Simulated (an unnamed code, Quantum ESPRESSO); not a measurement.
# blue phosphorene, 1 layer: the dipole at a withheld member of a series

How the rows were computed: Quantum ESPRESSO 7.5, PBE, GBRV ultrasoft. Cell and atoms are relaxed without a field with a D3(BJ) correction and then held. Sawtooth field with dipole correction, 17 Å of vacuum in the starting cell, Fermi-Dirac smearing of 0.002 Ry; bands along a path at each field. The series steps the field along the normal.

```
field along the normal  dipole (e Å)
                 0 V/Å       −0.0000
              0.05 V/Å        0.0095
               0.1 V/Å        0.0190
               0.2 V/Å        0.0381
               0.3 V/Å        0.0571
```

One more run was made and is withheld. What is the dipole at 0.4 V/Å?

**Worked estimate.** The rows at 0.2 V/Å and 0.3 V/Å give a slope of (0.0571 − (0.0381))/(0.3 − (0.2)) = 0.19, so a straight line gives 0.0761 e Å. A parabola through these and the row at 0.1 V/Å gives 0.0760 e Å.

**The withheld run.** 0.0762 e Å. The line misses by −0.0001 and the parabola by −0.0002 e Å. Both misses are under 5 % of the step from the nearer row.

Caveats: Ions are held; semilocal gaps are too small; in strong fields empty levels can belong to the vacuum; one stacking. Members without a usable value, or on the other side of zero field or charge, are not listed.

Wall times in the study that this comes from, which may hold more runs than are used here (PBE, P, 2 atoms), all on 4 MPI ranks of Arm Neoverse V1, shared host:

| program | run | k-mesh | cutoff | runs | wall time |
| --- | --- | --- | --- | --- | --- |
| Quantum ESPRESSO's pw.x | SCF | 12×12×1 | 40 Ry | 11 | 17 to 20 s each |
| Quantum ESPRESSO's pp.x | post-processing | – | – | 11 | 0.79 to 0.8 s each |
| Quantum ESPRESSO's pw.x | bands at fixed density | – | 40 Ry | 11 | 11 s each |

Each time is that of one step. Some steps read the files of earlier runs, which need not all be listed here.

[Logs are printed without paths, hosts, clocks, repeated set-up lines and the standing remarks that a program may print on its own settings, such as how far it seeks lower states.]
